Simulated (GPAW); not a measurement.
## 1T-GeBr2 monolayer: dipole along the normal against field, fitted and tested on a withheld row

System: 1T-GeBr2 monolayer, 2 Br and 1 Ge in the cell. Cell as run: a = 4.067, b = 4.067, c = 21.209 Å, angles 90.0, 90.0, 120.0°, 3 atoms. From the study “1T-GeBr2 monolayer in an electric field”.

Method: GPAW, PAW setups; layer in a repeated cell with vacuum, relaxation of atoms and in-plane cell; induced dipole against applied field (GPAW 26.7.0). Settings shared by all rows: cutoff 400 eV. The levels nearest the Fermi level on the mesh lie 2.35 eV apart, so the slab is gapped there: the smearing puts the Fermi level inside the gap, and from either face the ionisation energy is the work function plus 1.4 eV. Both are Kohn-Sham levels on the mesh, and semilocal gaps are too small, so the affinity tends to come out too large and the ionisation energy too small. The layer's cell and atoms come from the relaxation; spin-orbit coupling and temperature are left out.

Results; the value marked ? is withheld:

```csv
field (V/Å),dipole along the normal (e·Å)
-0.2,?
-0.1,-0.0382
-0.05,-0.0191
0,0.0012
0.05,0.0191
0.1,0.0382
0.2,0.0765
0.3,0.1147
```

Q: What dipole along the normal should the row at field = -0.2 V/Å hold? Fit a suitable law to the other rows.

**Law.** In a weak field the induced dipole is proportional to the field, so the points should lie on a straight line whose intercept is the permanent dipole. In symbols, p = c0 + c1 F, with dipole along the normal in e·Å.

**Fit.** Least squares on 7 rows: the means are 0.0714286 for F and 0.0274857 for the value; the sums about the means are Sxx = 0.119286 and Sxy = 0.0455171. So c1 = Sxy/Sxx = 0.381581 and c0 = 0.0274857 − c1 × 0.0714286 = 2.2994e-4.

```csv
field (V/Å),computed,fit,computed − fit
-0.1,-0.0382,-0.03793,-0.00027
-0.05,-0.0191,-0.01885,-0.00025
0,0.0012,0.00023,0.00097
0.05,0.0191,0.01931,-0.00021
0.1,0.0382,0.03839,-0.00019
0.2,0.0765,0.07655,-0.00005
0.3,0.1147,0.11470,0.00000
```

The slope, 0.382 e Å²/V, is the response of the cell; times 14.40 eV Å it is a polarisability volume α of 5.49 Å³. Over the cell's area of 14.32 Å², 4πα/A = 4.82 Å, which in a slab model is d (1 − 1/ε).

**Prediction.** At field = -0.2 V/Å the law predicts -0.07609 e·Å. The computed value is -0.0765 e·Å, 0.00041 below the prediction (0.5 % of it). The row lies beyond the fitted rows, so this is an extrapolation. The miss is about equal to the rms residual of the fit, 0.00041.

Wall times in the study that this comes from, which may hold more runs than are used here (GPAW, whole script, PBE, GeBr2, 3 atoms, k-mesh 12×12, cutoff 400 eV): 8 runs, 49 s to 2.1 min each, on 1 thread of Intel Xeon Platinum 8259CL at 2.50GHz (Skylake/Cascade Lake), shared host.

[Logs are printed without paths, hosts, clocks, repeated set-up lines and the standing remarks that a program may print on its own settings, such as how far it seeks lower states.]

[Hosts, paths, dates, database ids (printed as entryN), source tags and the programs' standing remarks are cut or masked in the printed files.]
